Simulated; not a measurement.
Rows from a G0W0 calculation on BN (honeycomb monolayer) (G0W0 on PBE, plane waves, PAW; PAW set soft_1; 3×3×1 mesh, 154 empty bands, screening to 66 eV, PAW set soft_1 files), in eV. Spin-orbit coupling is left out.

| row | k | band | start | Σx | Σc at the solution | Vxc |
| --- | --- | --- | --- | --- | --- | --- |
| A | Γ | c1 | -1.127 | -1.540 | -1.840 | -3.832 |
| B | (0.333, 0.333, 0.000) | c2 | 6.519 | -2.480 | -3.477 | -6.795 |
| C | (0.333, 0.333, 0.000) | c1 | -1.156 | -5.752 | -4.240 | -11.429 |
| D | Γ | v1 | -7.120 | -23.940 | 3.867 | -19.159 |
| E | (0.333, 0.333, 0.000) | v1 | -5.773 | -20.869 | 2.846 | -17.160 |
| F | Γ | c2 | -0.230 | -0.588 | -0.952 | -1.788 |

Question: Give the quasiparticle energies and the shift of each level.

The quasiparticle equation reads E = start + Σx + Σc(E) − Vxc.

| row | E (eV) | shift (eV) |
| --- | --- | --- |
| A | -0.674 | +0.452 |
| B | 7.357 | +0.838 |
| C | 0.281 | +1.436 |
| D | -8.035 | −0.914 |
| E | -6.635 | −0.862 |
| F | 0.018 | +0.248 |

The gap over the computed points goes from 4.62 eV to 5.96 eV.

Limits: not at the basis limit; coarse mesh for a sheet.

Measured cost of this study's runs, whether or not they are used above (BN, 2 atoms), all on 1 × NVIDIA H100 80GB HBM3 (shared by up to 6 runs) with 3 threads of AMD EPYC 7R13 (Zen 3), shared host:

| run | level | k-mesh | cutoff | empty bands | screening cutoff | frequencies | runs | wall time |
| --- | --- | --- | --- | --- | --- | --- | --- | --- |
| SCF and bands | PBE | 9×9×1 | 420 eV | – | – | – | 1 | 4.8 s |
| G0W0 | PBE | 3×3×1 to 18×18×1 | 420 eV | 54 to 609 | 33 eV to 165 eV | contour deformation; plasmon pole | 9 | 7.2 s to 1.7 min each |
| SCF and bands | HSE06 | 9×9×1 | 420 eV | – | – | – | 1 | 15 s |
| SCF and bands | r2SCAN | 12×12×1 | 500 eV | – | – | – | 1 | 4.8 s |
| G0W0 | HSE06 | 12×12×1 | 420 eV | 154 | 66 eV | contour deformation | 1 | 47 s |
| G0W0 (altered settings) | PBE | 6×6×1 to 9×9×1 | 420 eV | 2 to 106 | 66 eV to 80 eV | contour deformation | 2 | 8.7 to 8.9 s each |
| SCF and optical response | PBE | 24×24×1 | 420 eV | – | – | – | 1 | 12 s |
| SCF and bands | PBE0 | 9×9×1 | 420 eV | – | – | – | 1 | 14 s |

[Runs of the session that timed out or met a known fault of the program may be left out.]

[Cells called generated may have been cut or substituted from an entry of the Crystallography Open Database or the Materials Project.]

[Hosts, paths, dates, database ids (printed as entryN), source tags and the programs' standing remarks are cut or masked in the printed files.]
